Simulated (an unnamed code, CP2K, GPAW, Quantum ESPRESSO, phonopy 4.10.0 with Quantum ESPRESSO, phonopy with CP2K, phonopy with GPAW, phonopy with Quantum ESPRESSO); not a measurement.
# CdAgBr3 (Pm-3m): zone-centre modes from displaced atoms

Aim: the zone-centre modes of CdAgBr3 (Pm-3m) from the forces on displaced atoms, in more than one program.

Main program and level: Quantum ESPRESSO 7.5; DFT LDA, scalar-relativistic, plane waves, PseudoDojo norm-conserving pseudopotentials (first level).

The structure was built from a prototype and need not be the compound's stable phase.

**1. The starting structure**

Symmetry: Pm-3m, No. 221, cubic system. The conventional cell has a = 5.645 Å, b = 5.645 Å, c = 5.645 Å, α = 90.00°, β = 90.00°, γ = 90.00°. Nearest to Ag lie 12 Br at 3.99 Å. Cd has 6 Br at 2.82 Å nearest. Nearest to Br lie 2 Cd at 2.82 Å. Farther neighbours and most contacts between anions are not listed.

**2. A first look**

A cheap run with smearing and empty bands tells whether the crystal has a gap, which sets the smearing width and the k meshes later on.

This step: DFT LDA, scalar-relativistic, plane waves, PAW; PAW set soft_1 (unnamed code).

The input, input.yaml:

```yaml
crystal:
  lattice:
    - [5.6454, 0.0, 0.0]
    - [0.0, 5.6454, 0.0]
    - [0.0, 0.0, 5.6454]
  atoms:
    - { symbol: Ag, position: [0.0, 0.0, 0.0] }
    - { symbol: Cd, position: [0.5, 0.5, 0.5] }
    - { symbol: Br, position: [0.5, 0.5, 0.0] }
    - { symbol: Br, position: [0.5, 0.0, 0.5] }
    - { symbol: Br, position: [0.0, 0.5, 0.5] }
kpoints:
  mp_grid: { grid: [4, 4, 4] }
hamiltonian:
  xc: lda
  pseudopotentials: { kind: paw, paw: { folder: soft_1 }, xc_functional: pbe }
scf:
  occupations: { method: gaussian, width: 0.1 }
output:
  forces: true
  stress: true
  eigenvalues: true
```

Launch:

```console
dft run input.yaml --threads 4 --pin off --max-ram 9216MiB --backend cpu --events-out ev --progress --plain --runs-dir out
```

Numbers of over 12 decimals in the logs are rounded to 6 here.

What it wrote:

```text
Engine: dft, aarch64-unknown-linux-gnu
Pseudopotentials: kind: paw
Pseudopotential: Ag, paw, valence charge 19, recommended cutoff 420 eV (normal), soft_1/Ag.paw
Pseudopotential: Cd, paw, valence charge 20, recommended cutoff 420 eV (normal), soft_1/Cd.paw
Pseudopotential: Br, paw, valence charge 7, recommended cutoff 420 eV (normal), soft_1/Br.paw
Functional definition: SPW92
  exchange = slater_x
  correlation = pw_c
Crystal: 5 atoms, lattice volume = 179.922 Å³
Basis set: ecut = 420 eV, 3431 PW (Γ)
Bands: 36, of which v1, the nominal top of the filled ones, is band 30 counted from 1 (29 counted from 0)
Symmetry: 48 space group operations
Space group: Pm-3m (ITA 221), of the structure as read, at distance tolerance 5.6e-5 Å
k-points: 10 of 64
Non-local potential: Ag, projectors of the file, l = 0: 3, l = 1: 2, l = 2: 2, l = 3: 1
Non-local potential: Cd, projectors of the file, l = 0: 3, l = 1: 2, l = 2: 2, l = 3: 1
[...]
--- Forces (eV/Å), atoms counted from 1 ---
  atom   1  Ag    -0.00000000     0.00000000     0.00000000
  atom   2  Cd     0.00000000    -0.00000000     0.00000000
  atom   3  Br     0.00000000     0.00000000     0.00000000
  atom   4  Br    -0.00000000     0.00000000    -0.00000000
  atom   5  Br     0.00000000    -0.00000000     0.00000000
  max |Σ_I F_I| component: 2.40e-28 eV/Å
--- Stress (GPa, compression-positive) ---
       -5.030212       0.000000       0.000000
       -0.000000      -5.030212       0.000000
        0.000000       0.000000      -5.030212
  P = ⅓ Tr σ = -5.0302 GPa (-50.302 kbar)
--- Band table (eV; the first three rows and the last of 10) ---
  k-point 0: bands = [... 26 lower, 1.6172, 1.7009, 1.7009, 1.7009, 2.4801, 2.9472, 9.2354, 9.2354, ... 1 higher]
  k-point 1: bands = [... 26 lower, 1.5258, 1.5874, 1.7064, 1.7064, 3.4569, 3.8567, 7.7072, 8.7411, ... 1 higher]
  k-point 2: bands = [... 26 lower, 1.3852, 1.5593, 1.7448, 1.7448, 4.0648, 5.2877, 6.7530, 8.4475, ... 1 higher]
  k-point 9: bands = [... 26 lower, 2.0399, 2.1965, 2.1965, 2.1965, 3.2442, 7.3708, 7.3708, 7.3708, ... 1 higher]
[key lines of the parts left out:]
SCF converged after 9 iterations
Free energy (F): -23657.530747 eV
Fermi energy:    2.378943 eV
```

The job ended after 1.4 s (4 threads of Arm Neoverse V1, shared host; peak memory 0.47 GiB; 5 s of CPU time).

Worked out from the results:

```yaml
pressure: -5.030 GPa
volume_per_atom: 35.98 Å³
gap_on_the_k_mesh: 0.2717 eV
```

A gap of 0.27 eV on this mesh is too small to trust, so smearing is kept; the start stands at -5.0 GPa.

**3. The level's own cell, Quantum ESPRESSO LDA**

A level has its own equilibrium cell, which is sought here; levels that aren't relaxed below take the first one's cell. Plane waves with PseudoDojo NC potentials: the basis doesn't move with the atoms and converges with the cutoff.

This step: DFT LDA, scalar-relativistic, plane waves, PseudoDojo norm-conserving pseudopotentials (Quantum ESPRESSO 7.5).

The input, relax.py:

```python
import os
import numpy as np
from ase.io import read, write
from ase.calculators.espresso import Espresso, EspressoProfile
from ase.constraints import FixSymmetry
from ase.optimize import BFGS
from ase.filters import FrechetCellFilter

def calculator(label):
    return Espresso(profile=EspressoProfile(command='mpirun -n 4 pw.x -nk 4', pseudo_dir=os.path.abspath('pseudo')), directory=label,
                    pseudopotentials={'Ag': 'Ag.upf', 'Cd': 'Cd.upf', 'Br': 'Br.upf'}, kpts=(6, 6, 6),
                    input_data=dict(ecutwfc=107.0, ecutrho=428.0, occupations='smearing', smearing='gaussian', degauss=0.002, conv_thr=1e-10,
                                    mixing_beta=0.7, electron_maxstep=200, tprnfor=True, tstress=True, disk_io='none'))

atoms = read('POSCAR')
atoms.set_constraint(FixSymmetry(atoms, symprec=1e-3))
atoms.calc = calculator('relax')
opt = BFGS(FrechetCellFilter(atoms), trajectory='relax.traj')
if not opt.run(fmax=0.002, steps=80):
    raise RuntimeError('relaxation not converged')
print('cell', atoms.cell.cellpar().round(4), 'volume per atom', round(atoms.get_volume() / len(atoms), 4))
```

The input, POSCAR:

```
Ag Cd Br
 1.0000000000000000
     5.6454000000000004    0.0000000000000000    0.0000000000000000
     0.0000000000000000    5.6454000000000004    0.0000000000000000
     0.0000000000000000    0.0000000000000000    5.6454000000000004
 Ag  Cd  Br 
   1   1   3
Direct
  0.0000000000000000  0.0000000000000000  0.0000000000000000
  0.5000000000000000  0.5000000000000000  0.5000000000000000
  0.5000000000000000  0.5000000000000000  0.0000000000000000
  0.5000000000000000  0.0000000000000000  0.5000000000000000
  0.0000000000000000  0.5000000000000000  0.5000000000000000
```

Launch:

```console
python relax.py
```

What it wrote:

```text
[clock times left out]
Step          Energy          fmax
BFGS:    0   -10275.396475        1.128227
BFGS:    1   -10275.450178        1.094334
BFGS:    2   -10275.956934        0.559124
BFGS:    3   -10276.069198        0.231527
BFGS:    4   -10276.086608        0.030473
BFGS:    5   -10276.086917        0.001354
cell [ 5.2486  5.2486  5.2486 90.     90.     90.    ] volume per atom 28.9181
```

Step by step:

```csv
step,energy less that of the first step (eV),volume (Å³)
1,0.0000,179.92
2,-0.0537,178.19
3,-0.5605,158.04
4,-0.6727,140.17
5,-0.6901,145.18
6,-0.6904,144.59
```

```
conventional cell, symmetrised  before  after   change
                         a (Å)   5.645  5.249   -7.0 %
                         b (Å)   5.645  5.249   -7.0 %
                         c (Å)   5.645  5.249   -7.0 %
              volume (Å³/atom)   35.98  28.92  -19.6 %
```

The relaxed structure:

```
Ag Cd Br
1.0
     5.24864    0.00000    0.00000
     0.00000    5.24864    0.00000
     0.00000    0.00000    5.24864
Ag Cd Br
1 1 3
Direct
  0.00000 0.00000 0.00000
  0.50000 0.50000 0.50000
  0.50000 0.50000 0.00000
  0.50000 0.00000 0.50000
  0.00000 0.50000 0.50000
```

Worked out from the results:

- volume per atom: 28.92 Å³

The cutoff is raised for this step, since the stress converges more slowly than the forces and a low one would shrink the cell.

**4. Forces on displaced atoms, Quantum ESPRESSO LDA (own cell)**

At the zone centre all cells move alike, so single atoms of the unit cell are moved, by 0.02 Å along the few directions that symmetry leaves unlike.

The input, forces.py:

```python
import os
import numpy as np
from ase.io import read, write
from ase.calculators.espresso import Espresso, EspressoProfile
from glob import glob

def calculator(label):
    return Espresso(profile=EspressoProfile(command='mpirun -n 4 pw.x -nk 4', pseudo_dir=os.path.abspath('pseudo')), directory=label,
                    pseudopotentials={'Ag': 'Ag.upf', 'Cd': 'Cd.upf', 'Br': 'Br.upf'}, kpts=(6, 6, 6),
                    input_data=dict(ecutwfc=94.0, ecutrho=376.0, occupations='smearing', smearing='gaussian', degauss=0.002, conv_thr=1e-10,
                                    mixing_beta=0.7, electron_maxstep=200, tprnfor=True, tstress=False, disk_io='none'))

forces = []
for name in sorted(glob('POSCAR-*')):
    atoms = read(name, format='vasp')
    atoms.calc = calculator(name.replace('POSCAR', 'disp'))
    forces.append(atoms.get_forces())
    print(name, 'energy', round(atoms.get_potential_energy(), 6), 'eV  largest force', round(float(abs(forces[-1]).max()), 5), 'eV/A', flush=True)
np.save('forces.npy', np.array(forces))
```

The input, POSCAR:

```
Ag Cd Br
 1.0000000000000000
     5.2486372000000010    0.0000000000000000    0.0000000000000000
     0.0000000000000000    5.2486372000000010    0.0000000000000000
     0.0000000000000000    0.0000000000000000    5.2486372000000010
 Ag  Cd  Br 
   1   1   3
Direct
  0.0000000000000000  0.0000000000000000  0.0000000000000000
  0.5000000000000000  0.5000000000000000  0.5000000000000000
  0.5000000000000000  0.5000000000000000  0.0000000000000000
  0.5000000000000000  0.0000000000000000  0.5000000000000000
  0.0000000000000000  0.5000000000000000  0.5000000000000000
```

The input, displace.py:

```python
import phonopy
from phonopy.interface.calculator import read_crystal_structure, write_supercells_with_displacements

cell, info = read_crystal_structure('POSCAR', interface_mode='vasp')
ph = phonopy.Phonopy(cell, supercell_matrix=[1, 1, 1], primitive_matrix='P')
ph.generate_displacements(distance=0.02)
write_supercells_with_displacements('vasp', ph.supercell, ph.supercells_with_displacements)
ph.save('phonopy_disp.yaml')
print(len(ph.supercells_with_displacements), 'displaced supercells of', len(ph.supercell), 'atoms')
```

Launch:

```console
python displace.py
python forces.py
```

What it wrote:

```text
POSCAR-001 energy -10276.080115 eV  largest force 0.03298 eV/A
POSCAR-002 energy -10276.07874 eV  largest force 0.13693 eV/A
POSCAR-003 energy -10276.078953 eV  largest force 0.13312 eV/A
```

The largest force components lie between 0.033 and 0.14 eV/Å.

**5. Force constants by phonopy, Quantum ESPRESSO LDA (own cell)**

Forces over shifts give the constants, symmetry fills in the rest, and the drift of the forces is removed so that the acoustic modes vanish at Γ.

The input, phonons.py:

```python
import numpy as np
import phonopy

ph = phonopy.load('phonopy_disp.yaml', produce_fc=False, is_nac=False)
f = np.load('forces.npy')
ph.forces = f - f.mean(axis=1, keepdims=True)
ph.produce_force_constants()
ph.symmetrize_force_constants()
ph.run_qpoints([[0, 0, 0]])
print('THz', np.round(ph.qpoints.frequencies[0], 3))
ph.set_irreps([0, 0, 0], degeneracy_tolerance=0.05)
ph.show_irreps()
```

Launch:

```console
python phonons.py
```

What it wrote:

```text
THz [-2.566 -2.566 -2.566 -2.232 -2.232 -2.232 -0.     0.     0.     0.815
  0.815  0.815  6.377  6.377  6.377]

-------------------------------
  Irreducible representations
-------------------------------
q-point: [0. 0. 0.]
Point group: m-3m
Point group at q-point: m-3m

Original rotation matrices:

     1         2         3         4         5         6
 --------  --------  --------  --------  --------  --------
  1  0  0  -1  0  0   0 -1  0   0  1  0  -1  0  0   1  0  0
  0  1  0   0 -1  0   1  0  0  -1  0  0   0 -1  0   0  1  0
  0  0  1   0  0 -1   0  0  1   0  0 -1   0  0  1   0  0 -1

     7         8         9        10        11        12
 --------  --------  --------  --------  --------  --------
  0  1  0   0 -1  0   1  0  0  -1  0  0   0 -1  0   0  1  0
 -1  0  0   1  0  0   0 -1  0   0  1  0  -1  0  0   1  0  0
  0  0  1   0  0 -1   0  0 -1   0  0  1   0  0 -1   0  0  1

    13        14        15        16        17        18
 --------  --------  --------  --------  --------  --------
 -1  0  0   1  0  0   0  1  0   0 -1  0   0  0  1   0  0 -1
  0  1  0   0 -1  0   1  0  0  -1  0  0   1  0  0  -1  0  0
  0  0 -1   0  0  1   0  0 -1   0  0  1   0  1  0   0 -1  0

    19        20        21        22        23        24
 --------  --------  --------  --------  --------  --------
  0  0  1   0  0 -1   0  0  1   0  0 -1   0  0  1   0  0 -1
  0 -1  0   0  1  0  -1  0  0   1  0  0   0  1  0   0 -1  0
  1  0  0  -1  0  0   0 -1  0   0  1  0  -1  0  0   1  0  0

    25        26        27        28        29        30
 --------  --------  --------  --------  --------  --------
  0  0 -1   0  0  1   0  0 -1   0  0  1   0  0 -1   0  0  1
  1  0  0  -1  0  0   0 -1  0   0  1  0  -1  0  0   1  0  0
  0 -1  0   0  1  0  -1  0  0   1  0  0   0  1  0   0 -1  0

    31        32        33        34        35        36
 --------  --------  --------  --------  --------  --------
  0  0 -1   0  0  1   0  1  0   0 -1  0   1  0  0  -1  0  0
[...]
37        38        39        40        41        42
 --------  --------  --------  --------  --------  --------
[...]
43        44        45        46        47        48
 --------  --------  --------  --------  --------  --------
[...]
Transformation matrix:

 1.000  0.000  0.000
 0.000  1.000  0.000
 0.000  0.000  1.000

Rotation matrices after transformation matrix:

     E         i        C4        S4       C4^2       sgh
 --------  --------  --------  --------  --------  --------
[...]
C4        S4       C4^2       sgh       C2        sgd
 --------  --------  --------  --------  --------  --------
[...]
C4^2       sgh       C2        sgd       C3        S6
 --------  --------  --------  --------  --------  --------
[...]
C2        sgd       C3        S6        C4        S4
 --------  --------  --------  --------  --------  --------
[...]
C3        S6        C2        sgd       C3        S6
 --------  --------  --------  --------  --------  --------
[...]
C4        S4        C3        S6        C4        S4
 --------  --------  --------  --------  --------  --------
[...]
0  1  0   0 -1  0   0  0  1   0  0 -1   0  0  1   0  0 -1
  1  0  0  -1  0  0   1  0  0  -1  0  0   0 -1  0   0  1  0

    C3        S6        C2        sgd       C3        S6
 --------  --------  --------  --------  --------  --------
  0 -1  0   0  1  0  -1  0  0   1  0  0   0 -1  0   0  1  0
  0  0  1   0  0 -1   0  0  1   0  0 -1   0  0 -1   0  0  1
 -1  0  0   1  0  0   0  1  0   0 -1  0   1  0  0  -1  0  0

    C2        sgd       C3        S6        C4        S4
 --------  --------  --------  --------  --------  --------
 -1  0  0   1  0  0   0  1  0   0 -1  0   1  0  0  -1  0  0
  0  0 -1   0  0  1   0  0 -1   0  0  1   0  0 -1   0  0  1
  0 -1  0   0  1  0  -1  0  0   1  0  0   0  1  0   0 -1  0

Character table:

  1 (  -2.566): T1u
    ( 3,   0.0) ( 3, 180.0) ( 1,   0.0) ( 1, 180.0) ( 1, 180.0) ( 1,   0.0)
    ( 1,   0.0) ( 1, 180.0) ( 1, 180.0) ( 1,   0.0) ( 1, 180.0) ( 1,   0.0)
    ( 1, 180.0) ( 1,   0.0) ( 1, 180.0) ( 1,   0.0) ( 0,   0.0) ( 0,   0.0)
    ( 1, 180.0) ( 1,   0.0) ( 0,   0.0) ( 0,   0.0) ( 1,   0.0) ( 1, 180.0)
    ( 0,   0.0) ( 0,   0.0) ( 1, 180.0) ( 1,   0.0) ( 0,   0.0) ( 0,   0.0)
    ( 1,   0.0) ( 1, 180.0) ( 0,   0.0) ( 0,   0.0) ( 1,   0.0) ( 1, 180.0)
    ( 0,   0.0) ( 0,   0.0) ( 1, 180.0) ( 1,   0.0) ( 0,   0.0) ( 0,   0.0)
    ( 1, 180.0) ( 1,   0.0) ( 0,   0.0) ( 0,   0.0) ( 1,   0.0) ( 1, 180.0)

  4 (  -2.232): T2u
    ( 3,   0.0) ( 3, 180.0) ( 1, 180.0) ( 1,   0.0) ( 1, 180.0) ( 1,   0.0)
    ( 1, 180.0) ( 1,   0.0) ( 1, 180.0) ( 1,   0.0) ( 1,   0.0) ( 1, 180.0)
    ( 1, 180.0) ( 1,   0.0) ( 1,   0.0) ( 1, 180.0) ( 0,   0.0) ( 0,   0.0)
    ( 1,   0.0) ( 1, 180.0) ( 0,   0.0) ( 0,   0.0) ( 1, 180.0) ( 1,   0.0)
    ( 0,   0.0) ( 0,   0.0) ( 1,   0.0) ( 1, 180.0) ( 0,   0.0) ( 0,   0.0)
    ( 1, 180.0) ( 1,   0.0) ( 0,   0.0) ( 0,   0.0) ( 1, 180.0) ( 1,   0.0)
    ( 0,   0.0) ( 0,   0.0) ( 1,   0.0) ( 1, 180.0) ( 0,   0.0) ( 0,   0.0)
    ( 1,   0.0) ( 1, 180.0) ( 0,   0.0) ( 0,   0.0) ( 1, 180.0) ( 1,   0.0)

  7 (  -0.000): T1u
[...]
10 (   0.815): T1u
[...]
13 (   6.377): T1u
    ( 3,   0.0) ( 3, 180.0) ( 1,   0.0) ( 1, 180.0) ( 1, 180.0) ( 1,   0.0)
    ( 1,   0.0) ( 1, 180.0) ( 1, 180.0) ( 1,   0.0) ( 1, 180.0) ( 1,   0.0)
    ( 1, 180.0) ( 1,   0.0) ( 1, 180.0) ( 1,   0.0) ( 0,   0.0) ( 0,   0.0)
    ( 1, 180.0) ( 1,   0.0) ( 0,   0.0) ( 0,   0.0) ( 1,   0.0) ( 1, 180.0)
    ( 0,   0.0) ( 0,   0.0) ( 1, 180.0) ( 1,   0.0) ( 0,   0.0) ( 0,   0.0)
    ( 1,   0.0) ( 1, 180.0) ( 0,   0.0) ( 0,   0.0) ( 1,   0.0) ( 1, 180.0)
    ( 0,   0.0) ( 0,   0.0) ( 1, 180.0) ( 1,   0.0) ( 0,   0.0) ( 0,   0.0)
    ( 1, 180.0) ( 1,   0.0) ( 0,   0.0) ( 0,   0.0) ( 1,   0.0) ( 1, 180.0)
```

Worked out from the results:

```yaml
highest_optical_zone_centre_mode_no_lo_to_term: 212.7 cm⁻¹
lowest_optical_zone_centre_mode: -85.61 cm⁻¹
```

No LO-TO term; unit eigenvectors of the mass-weighted matrix. Modes at Γ, with each element's share of the kinetic energy (negative means imaginary):

```csv
mode,frequency (cm⁻¹),symmetry,Ag %,Cd %,Br %
1,-85.6,T1u,59,0,41
2,-85.6,T1u,59,0,41
3,-85.6,T1u,59,0,41
4,-74.4,T2u,0,0,100
5,-74.4,T2u,0,0,100
6,-74.4,T2u,0,0,100
7,0.0,T1u,23,24,52
8,0.0,T1u,23,24,52
9,0.0,T1u,23,24,52
10,27.2,T1u,18,48,34
11,27.2,T1u,18,48,34
12,27.2,T1u,18,48,34
13,212.7,T1u,0,27,73
14,212.7,T1u,0,27,73
15,212.7,T1u,0,27,73
```

Displacements in mode 1 (-85.6 cm⁻¹), the largest set to 1:
```
Ag1 -0.08  0.08  1.00
Cd2 -0.01  0.01  0.08
Br3  0.06 -0.06 -0.09
Br4  0.06 -0.01 -0.68
Br5  0.01 -0.06 -0.68
```

Displacements in mode 5 (-74.4 cm⁻¹), the largest set to 1:
```
Ag1  0.00  0.00  0.00
Cd2  0.00  0.00  0.00
Br3 -0.10 -1.00  0.00
Br4  0.10  0.00 -0.11
Br5  0.00  1.00  0.11
```

The lowest optical mode at Γ is imaginary, 86i cm⁻¹.

**6. Relaxing the cell, GPAW LDA**

A level has its own equilibrium cell, which is sought here; levels that aren't relaxed below take the first one's cell. Plane waves don't move with the atoms and converge with the cutoff; the PAW setups add fixed atomic parts.

This step: DFT LDA, scalar-relativistic, plane waves, GPAW PAW setups (GPAW 26.7.0).

The input, relax.py:

```python
import os
import numpy as np
from ase.io import read, write
from gpaw import GPAW, PW, FermiDirac
from ase.constraints import FixSymmetry
from ase.optimize import BFGS
from ase.filters import FrechetCellFilter

def calculator(label):
    return GPAW(mode=PW(650), xc='LDA', kpts={'size': (6, 6, 6), 'gamma': True}, occupations=FermiDirac(0.01),
                convergence={'forces': 1e-4, 'density': 1e-7}, maxiter=200, txt=label + '.txt')

atoms = read('POSCAR')
atoms.set_constraint(FixSymmetry(atoms, symprec=1e-3))
atoms.calc = calculator('relax')
opt = BFGS(FrechetCellFilter(atoms), trajectory='relax.traj')
if not opt.run(fmax=0.002, steps=80):
    raise RuntimeError('relaxation not converged')
print('cell', atoms.cell.cellpar().round(4), 'volume per atom', round(atoms.get_volume() / len(atoms), 4))
```

POSCAR is that of step 4.

Launch:

```console
mpirun -n 4 gpaw python relax.py
```

What it wrote:

```text
[clock times left out]
Step          Energy          fmax
BFGS:    0      -12.535530        0.000680
cell [ 5.2486  5.2486  5.2486 90.     90.     90.    ] volume per atom 28.9181
cell [ 5.2486  5.2486  5.2486 90.     90.     90.    ] volume per atom 28.9181
cell [ 5.2486  5.2486  5.2486 90.     90.     90.    ] volume per atom 28.9181
cell [ 5.2486  5.2486  5.2486 90.     90.     90.    ] volume per atom 28.9181
```

Little changed from the start: no atom moved by 0.005 Å and no cell edge by 0.1 %.

Its volume is that of the first level within 0.05 %. The cutoff is raised for this step, since the stress converges more slowly than the forces and a low one would shrink the cell.

**7. Forces on displaced atoms, GPAW LDA (own cell)**

The input, forces.py:

```python
import os
import numpy as np
from ase.io import read, write
from gpaw import GPAW, PW, FermiDirac
from glob import glob
from ase.parallel import parprint, world

def calculator(label):
    return GPAW(mode=PW(500), xc='LDA', kpts={'size': (6, 6, 6), 'gamma': True}, occupations=FermiDirac(0.01),
                convergence={'forces': 1e-4, 'density': 1e-7}, maxiter=200, txt=label + '.txt')

forces = []
for name in sorted(glob('POSCAR-*')):
    atoms = read(name, format='vasp')
    atoms.calc = calculator(name.replace('POSCAR', 'disp'))
    forces.append(atoms.get_forces())
    parprint(name, 'energy', round(atoms.get_potential_energy(), 6), 'eV  largest force', round(float(abs(forces[-1]).max()), 5), 'eV/A', flush=True)
if world.rank == 0:
    np.save('forces.npy', np.array(forces))
```

POSCAR is that of step 6.

displace.py is that of step 4.

Launch:

```console
python displace.py
mpirun -n 4 gpaw python forces.py
```

What it wrote:

```text
POSCAR-001 energy -12.518573 eV  largest force 0.03266 eV/A
POSCAR-002 energy -12.517191 eV  largest force 0.13797 eV/A
POSCAR-003 energy -12.517408 eV  largest force 0.13397 eV/A
```

Numbers from this step:

```yaml
net_force_left_over_by_displaced_cell: 0, 1.00e-5, 0 eV/Å
```

The largest force components lie between 0.033 and 0.14 eV/Å.

(Continued in part 2 of 3.)

[Host names and launcher messages were left out of these logs when they were recorded.]

[Logs are printed without paths, hosts, clocks, repeated set-up lines and the standing remarks that a program may print on its own settings, such as how far it seeks lower states.]

[Hosts, paths, dates, database ids (printed as entryN), source tags and the programs' standing remarks are cut or masked in the printed files.]
